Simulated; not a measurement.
# A breaking trace: apex to apex contact, between Ir (111) faces with pyramids, part 3 of 7

Aim: conductance and force as the electrodes are drawn apart.

DFT PBE, plane waves, PAW; relaxation of a junction, electrodes held but for their tips (the session's first sound run).

So far, conductance of the junction (G₀): step 3 (transmission, displacement 0 Å) 1.14.

### Step 5. The open system, displacement 0.3 Å

This step: DFT PBE, plane waves, PAW; transmission of a junction between electrodes.

The transmission is computed for this geometry in the same way.

input.yaml reads:

```yaml
crystal:
  lattice:
    - [8.2095097296, 0.0, 0.0]
    - [4.1047548648, 7.1096439784, 0.0]
    - [0.0, 0.0, 22.5591544189]
  atoms:
    - { symbol: Ir, position: [0.722222222, 0.722222222, -2.0e-10] }
    - { symbol: Ir, position: [0.722222222, 0.055555556, -2.0e-10] }
    - { symbol: Ir, position: [0.722222222, 0.388888889, -2.0e-10] }
    - { symbol: Ir, position: [0.055555556, 0.722222222, -2.0e-10] }
    - { symbol: Ir, position: [0.0555555557, 0.0555555557, -2.0e-10] }
    - { symbol: Ir, position: [0.0555555557, 0.3888888887, -2.0e-10] }
    - { symbol: Ir, position: [0.388888889, 0.722222222, -2.0e-10] }
    - { symbol: Ir, position: [0.3888888887, 0.0555555557, -2.0e-10] }
    - { symbol: Ir, position: [0.388888889, 0.388888889, -2.0e-10] }
    - { symbol: Ir, position: [0.8333333333, 0.8333333333, 0.0990438513] }
    - { symbol: Ir, position: [0.833333333, 0.166666667, 0.0990438513] }
    - { symbol: Ir, position: [0.833333333, 0.5, 0.0990438513] }
    - { symbol: Ir, position: [0.166666667, 0.833333333, 0.0990438513] }
    - { symbol: Ir, position: [0.1666666667, 0.1666666667, 0.0990438513] }
    - { symbol: Ir, position: [0.166666667, 0.5, 0.0990438513] }
    - { symbol: Ir, position: [0.5, 0.833333333, 0.0990438513] }
    - { symbol: Ir, position: [0.5, 0.166666667, 0.0990438513] }
    - { symbol: Ir, position: [0.5, 0.5, 0.0990438513] }
    - { symbol: Ir, position: [0.9444444443, 0.9444444443, 0.1980877028] }
    - { symbol: Ir, position: [0.944444444, 0.277777778, 0.1980877028] }
    - { symbol: Ir, position: [0.9444444443, 0.6111111113, 0.1980877028] }
    - { symbol: Ir, position: [0.277777778, 0.944444444, 0.1980877028] }
    - { symbol: Ir, position: [0.277777778, 0.277777778, 0.1980877028] }
    - { symbol: Ir, position: [0.277777778, 0.611111111, 0.1980877028] }
    - { symbol: Ir, position: [0.6111111113, 0.9444444443, 0.1980877028] }
    - { symbol: Ir, position: [0.611111111, 0.277777778, 0.1980877028] }
    - { symbol: Ir, position: [0.611111111, 0.611111111, 0.1980877028] }
    - { symbol: Ir, position: [0.3968408476, 0.3968408476, 0.2922816678] }
    - { symbol: Ir, position: [0.7063183047, 0.3968408476, 0.2922816678] }
    - { symbol: Ir, position: [0.3968408476, 0.7063183047, 0.2922816678] }
    - { symbol: Ir, position: [0.5, 0.5, 0.3858425418] }
    - { symbol: Ir, position: [0.5, 0.5, 0.5151136068] }
    - { symbol: Ir, position: [0.6031591524, 0.6031591524, 0.6086744808] }
    - { symbol: Ir, position: [0.2936816953, 0.6031591524, 0.6086744808] }
    - { symbol: Ir, position: [0.6031591524, 0.2936816953, 0.6086744808] }
    - { symbol: Ir, position: [0.388888889, 0.388888889, 0.7028684458] }
    - { symbol: Ir, position: [0.388888889, 0.722222222, 0.7028684458] }
    - { symbol: Ir, position: [0.3888888887, 0.0555555557, 0.7028684458] }
    - { symbol: Ir, position: [0.722222222, 0.388888889, 0.7028684458] }
    - { symbol: Ir, position: [0.722222222, 0.722222222, 0.7028684458] }
    - { symbol: Ir, position: [0.722222222, 0.055555556, 0.7028684458] }
    - { symbol: Ir, position: [0.0555555557, 0.3888888887, 0.7028684458] }
    - { symbol: Ir, position: [0.055555556, 0.722222222, 0.7028684458] }
    - { symbol: Ir, position: [0.0555555557, 0.0555555557, 0.7028684458] }
    - { symbol: Ir, position: [0.5, 0.5, 0.8019122973] }
    - { symbol: Ir, position: [0.5, 0.833333333, 0.8019122973] }
    - { symbol: Ir, position: [0.5, 0.166666667, 0.8019122973] }
    - { symbol: Ir, position: [0.833333333, 0.5, 0.8019122973] }
    - { symbol: Ir, position: [0.8333333333, 0.8333333333, 0.8019122973] }
    - { symbol: Ir, position: [0.833333333, 0.166666667, 0.8019122973] }
    - { symbol: Ir, position: [0.166666667, 0.5, 0.8019122973] }
    - { symbol: Ir, position: [0.166666667, 0.833333333, 0.8019122973] }
    - { symbol: Ir, position: [0.1666666667, 0.1666666667, 0.8019122973] }
    - { symbol: Ir, position: [0.611111111, 0.611111111, 0.9009561488] }
    - { symbol: Ir, position: [0.6111111113, 0.9444444443, 0.9009561488] }
    - { symbol: Ir, position: [0.611111111, 0.277777778, 0.9009561488] }
    - { symbol: Ir, position: [0.9444444443, 0.6111111113, 0.9009561488] }
    - { symbol: Ir, position: [0.9444444443, 0.9444444443, 0.9009561488] }
    - { symbol: Ir, position: [0.944444444, 0.277777778, 0.9009561488] }
    - { symbol: Ir, position: [0.277777778, 0.611111111, 0.9009561488] }
    - { symbol: Ir, position: [0.277777778, 0.944444444, 0.9009561488] }
    - { symbol: Ir, position: [0.277777778, 0.277777778, 0.9009561488] }
kpoints:
  mp_grid: { grid: [4, 4, 1] }
scf:
  occupations: { method: fermi_dirac, width: 0.1 }
hamiltonian:
  xc: pbe
output:
  transmission:
    leads: [[53, 0]]
    e_range: [-0.42, 0.42]
    de: 0.035
    kmesh: [4, 4]
  write_potential: true
  write_density: true
  volumetric_format: npy
```

Run with:

```bash
$ dft run input.yaml --threads 16 --pin off --max-ram 61440MiB --backend cuda --events-out ev --progress --plain --runs-dir out --max-vram 78GiB
```

Numbers of over 12 decimals in the logs are rounded to 6 here.

The program printed:

```text
[...]
Crystal: 62 atoms, lattice volume = 1316.703 Å³
Basis set: ecut = 420 eV, 25845 PW (Γ)
Bands: 633, of which v1, the nominal top of the filled ones, is band 527 counted from 1 (526 counted from 0)
Symmetry: 12 space group operations
[...]
k-points: 4 of 16
[...]
SCF iter   1: F=—  HF=-739964.650485 eV  |F-HF|=—  |Δ(HF+E_count)|=         —  Δρ=1.86e-2  dr2=9.92e1  ethr=1.77e-3  ⟨swp⟩=7.8  Hψ=9629  notcnv=0  defer=84
[...]
SCF iter   6: F=—  HF=-739963.398907 eV  |F-HF|=—  |Δ(HF+E_count)|=   2.89e-2  Δρ=1.62e-4  dr2=8.95e-4  ethr=3.98e-7  ⟨swp⟩=2.8  Hψ=3988  notcnv=0  defer=124
[...]
SCF iter   9: F=—  HF=-739963.407732 eV  |F-HF|=—  |Δ(HF+E_count)|=   8.87e-3  Δρ=9.52e-6  dr2=3.91e-6  ethr=1.67e-9  ⟨swp⟩=2.5  Hψ=4153  notcnv=0  defer=123
[...]
SCF iter  11: F=-739963.407732 eV  HF=-739963.407732 eV  |F-HF|=9.43e-9  |Δ(HF+E_count)|=   8.34e-8  Δρ=1.43e-6  dr2=4.26e-8  ethr=9.49e-12  ⟨swp⟩=12.2  Hψ=7690  notcnv=0
SCF 1 converged in 11 iterations: F = -739963.407732 eV  dr2 = 4.26e-8
[...]
transmission: 28 of 160 steps passed
transmission: 40 of 160 steps passed
[...]
transmission: 160 of 160 steps passed
[...]
SCF converged after 11 iterations
[...]
--- Transmission ---
  basis      : 511 plane waves across, 40 finite elements along
  points     : 4, standing for a mesh of 4 x 4
  on the GPU : 4 of these points
[...]
filled         : 32.3 meV under the level at which it is neutral
    channels       : 1.325000e1 a spin
[...]
junction   : crystal 0 to crystal 0, -0.42 to 19.91 Å
    transmission   : 1.021698e0 a spin
[...]
resistance     : 6.8612e-3 Ω µm² beyond half of each lead's own
```

Run time: 70 s. Hardware: 1 × NVIDIA GB200 with 16 threads of Arm Neoverse V2, shared host; peak memory 5.8 GiB; 10 min of CPU time.

Numbers from this step:

```yaml
energy_at_zero_smearing: -739962.3014 eV
transmission_at_the_energy_nearest_the_fermi_level_one_spin: 1.022
step_of_the_lead_s_hamiltonian: 31.5 meV
conductance_of_the_junction: 1.013 G₀
```

Table of transmission, one spin by energy, zero at the Fermi level:

```
energy (eV)  transmission, one spin
     -0.420                    1.35
     -0.385                    1.35
     -0.350                    1.28
     -0.315                    1.17
     -0.280                   0.945
     -0.245                   0.867
     -0.210                   0.829
     -0.175                   0.811
     -0.140                   0.832
     -0.105                   0.860
     -0.070                   0.901
     -0.035                   0.964
      0.000                    1.02
      0.035                    1.06
      0.070                    1.11
      0.105                    1.08
      0.140                    1.06
      0.175                    1.40
      0.210                    1.53
      0.245                    1.39
      0.280                    1.77
      0.315                    1.87
      0.350                    1.91
      0.385                    2.11
      0.420                    1.98
```

The conductance is 1.01 G₀. The conductance is 0.89 times that of the last run that gave one. The lead's Hamiltonian steps by 31.5 meV, which the program calls too much for a lead. The largest term of the program's error estimate is 22 %, from the steps of its leads' Hamiltonians or their offsets.

### Step 6. Relaxation of the scattering region, displacement 0.6 Å

This step: DFT PBE, plane waves, PAW; relaxation of a junction, electrodes held but for their tips.

The electrodes are moved to a displacement of 0.6 Å, starting from the last relaxed geometry, with the added length put in thirds behind each tip atom and into one gap between the tips; the free atoms then relax.

The cell differs from the one that the last finished run ended in (c 22.559 → 22.859 Å).

input.yaml reads:

```yaml
crystal:
  lattice:
    - [8.2095097296, 0.0, 0.0]
    - [4.1047548648, 7.1096439784, 0.0]
    - [0.0, 0.0, 22.8591544189]
  atoms:
    - { symbol: Ir, position: [0.722222222, 0.722222222, 0.0] }
    - { symbol: Ir, position: [0.722222222, 0.055555556, 0.0] }
    - { symbol: Ir, position: [0.722222222, 0.388888889, 0.0] }
    - { symbol: Ir, position: [0.055555556, 0.722222222, 0.0] }
    - { symbol: Ir, position: [0.055555556, 0.055555556, 0.0] }
    - { symbol: Ir, position: [0.055555556, 0.388888889, 0.0] }
    - { symbol: Ir, position: [0.388888889, 0.722222222, 0.0] }
    - { symbol: Ir, position: [0.388888889, 0.055555556, 0.0] }
    - { symbol: Ir, position: [0.388888889, 0.388888889, 0.0] }
    - { symbol: Ir, position: [0.833333333, 0.833333333, 0.097744015] }
    - { symbol: Ir, position: [0.833333333, 0.166666667, 0.097744015] }
    - { symbol: Ir, position: [0.833333333, 0.5, 0.097744015] }
    - { symbol: Ir, position: [0.166666667, 0.833333333, 0.097744015] }
    - { symbol: Ir, position: [0.166666667, 0.166666667, 0.097744015] }
    - { symbol: Ir, position: [0.166666667, 0.5, 0.097744015] }
    - { symbol: Ir, position: [0.5, 0.833333333, 0.097744015] }
    - { symbol: Ir, position: [0.5, 0.166666667, 0.097744015] }
    - { symbol: Ir, position: [0.5, 0.5, 0.097744015] }
    - { symbol: Ir, position: [0.944444444, 0.944444444, 0.19548803] }
    - { symbol: Ir, position: [0.944444444, 0.277777778, 0.19548803] }
    - { symbol: Ir, position: [0.944444444, 0.611111111, 0.19548803] }
    - { symbol: Ir, position: [0.277777778, 0.944444444, 0.19548803] }
    - { symbol: Ir, position: [0.277777778, 0.277777778, 0.19548803] }
    - { symbol: Ir, position: [0.277777778, 0.611111111, 0.19548803] }
    - { symbol: Ir, position: [0.611111111, 0.944444444, 0.19548803] }
    - { symbol: Ir, position: [0.611111111, 0.277777778, 0.19548803] }
    - { symbol: Ir, position: [0.611111111, 0.611111111, 0.19548803] }
    - { symbol: Ir, position: [0.396840848, 0.396840848, 0.288445808] }
    - { symbol: Ir, position: [0.706318305, 0.396840848, 0.288445808] }
    - { symbol: Ir, position: [0.396840848, 0.706318305, 0.288445808] }
    - { symbol: Ir, position: [0.5, 0.5, 0.385153419] }
    - { symbol: Ir, position: [0.5, 0.5, 0.517102566] }
    - { symbol: Ir, position: [0.603159152, 0.603159152, 0.613810176] }
    - { symbol: Ir, position: [0.293681695, 0.603159152, 0.613810176] }
    - { symbol: Ir, position: [0.603159152, 0.293681695, 0.613810176] }
    - { symbol: Ir, position: [0.388888889, 0.388888889, 0.706767954] }
    - { symbol: Ir, position: [0.388888889, 0.722222222, 0.706767954] }
    - { symbol: Ir, position: [0.388888889, 0.055555556, 0.706767954] }
    - { symbol: Ir, position: [0.722222222, 0.388888889, 0.706767954] }
    - { symbol: Ir, position: [0.722222222, 0.722222222, 0.706767954] }
    - { symbol: Ir, position: [0.722222222, 0.055555556, 0.706767954] }
    - { symbol: Ir, position: [0.055555556, 0.388888889, 0.706767954] }
    - { symbol: Ir, position: [0.055555556, 0.722222222, 0.706767954] }
    - { symbol: Ir, position: [0.055555556, 0.055555556, 0.706767954] }
    - { symbol: Ir, position: [0.5, 0.5, 0.80451197] }
    - { symbol: Ir, position: [0.5, 0.833333333, 0.80451197] }
    - { symbol: Ir, position: [0.5, 0.166666667, 0.80451197] }
    - { symbol: Ir, position: [0.833333333, 0.5, 0.80451197] }
    - { symbol: Ir, position: [0.833333333, 0.833333333, 0.80451197] }
    - { symbol: Ir, position: [0.833333333, 0.166666667, 0.80451197] }
    - { symbol: Ir, position: [0.166666667, 0.5, 0.80451197] }
    - { symbol: Ir, position: [0.166666667, 0.833333333, 0.80451197] }
    - { symbol: Ir, position: [0.166666667, 0.166666667, 0.80451197] }
    - { symbol: Ir, position: [0.611111111, 0.611111111, 0.902255985] }
    - { symbol: Ir, position: [0.611111111, 0.944444444, 0.902255985] }
    - { symbol: Ir, position: [0.611111111, 0.277777778, 0.902255985] }
    - { symbol: Ir, position: [0.944444444, 0.611111111, 0.902255985] }
    - { symbol: Ir, position: [0.944444444, 0.944444444, 0.902255985] }
    - { symbol: Ir, position: [0.944444444, 0.277777778, 0.902255985] }
    - { symbol: Ir, position: [0.277777778, 0.611111111, 0.902255985] }
    - { symbol: Ir, position: [0.277777778, 0.944444444, 0.902255985] }
    - { symbol: Ir, position: [0.277777778, 0.277777778, 0.902255985] }
kpoints:
  mp_grid: { grid: [2, 2, 1] }
scf:
  occupations: { method: fermi_dirac, width: 0.1 }
hamiltonian:
  xc: pbe
relax:
  constraints:
    - { sites: [0, 1, 2, 3, 4, 5, 6, 7, 8, 9, 10, 11, 12, 13, 14, 15, 16, 17, 18, 19, 20, 21, 22, 23, 24, 25, 26, 35, 36, 37, 38, 39, 40, 41, 42, 43, 44, 45, 46, 47, 48, 49, 50, 51, 52, 53, 54, 55, 56, 57, 58, 59, 60, 61] }
  f_tol: 0.05
  max_steps: 45
```

The program printed:

```text
[...]
Crystal: 62 atoms, lattice volume = 1334.213 Å³
Basis set: ecut = 420 eV, 26099 PW (Γ), exchange–correlation on 120×120×320 points (8 copies of the dense FFT grid, shifted against one another)
Bands: 633, of which v1, the nominal top of the filled ones, is band 527 counted from 1 (526 counted from 0)
Symmetry: 12 space group operations
[...]
k-points: 2 of 4
[...]
- { symbol: Ir, position: [0.055556, 0.055556, -1.9354839807474553e-10] }
    - { symbol: Ir, position: [0.055556, 0.388889, -1.9354839807474553e-10] }
    - { symbol: Ir, position: [0.388888889, 0.722222222, -1.9354839807474553e-10] }
    - { symbol: Ir, position: [0.388889, 0.055556, -1.9354839807474553e-10] }
[...]
- { symbol: Ir, position: [0.944444, 0.277777778, 0.902256] }
    - { symbol: Ir, position: [0.277777778, 0.611111, 0.902256] }
    - { symbol: Ir, position: [0.277777778, 0.944444444, 0.902256] }
    - { symbol: Ir, position: [0.277778, 0.277777778, 0.902256] }
[key lines of the parts left out:]
SCF converged after 7 iterations
```

The job ended after 3.7 s (1 × NVIDIA GB200 with 16 threads; peak memory 1.6 GiB; 8.1 s of CPU time).

Step by step:

```
step  energy less that of the first step (eV)  largest force component (eV/Å)
   1                                   0.0000                          1.4638
   2                                  -0.1525                          1.1171
   3                                  -0.2199                          0.0563
   4                                  -0.2205                          0.0033
```

Forces are held to the 12 operations that the run works with; a distortion that breaks them can't arise in this run.

The atoms that moved most (Å):

```
atom      dx      dy      dz  length
Ir31   0.000   0.000  -0.141   0.141
Ir32   0.000   0.000   0.141   0.141
Ir33   0.002   0.001   0.012   0.012
Ir34  -0.002   0.001   0.012   0.012
Ir35   0.000  -0.002   0.012   0.012
Ir28  -0.002  -0.001  -0.012   0.012
Ir29   0.002  -0.001  -0.012   0.012
Ir30   0.000   0.002  -0.012   0.012
```

The largest force component on a free atom ends at 0.003 eV/Å, under the limit of 0.05. The apex atoms end 3.30 Å apart.

(Continued in part 4 of 7.)

[Logs are printed without paths, hosts, clocks, repeated set-up lines and the standing remarks that a program may print on its own settings, such as how far it seeks lower states.]

[Hosts, paths, dates, database ids (printed as entryN), source tags and the programs' standing remarks are cut or masked in the printed files.]
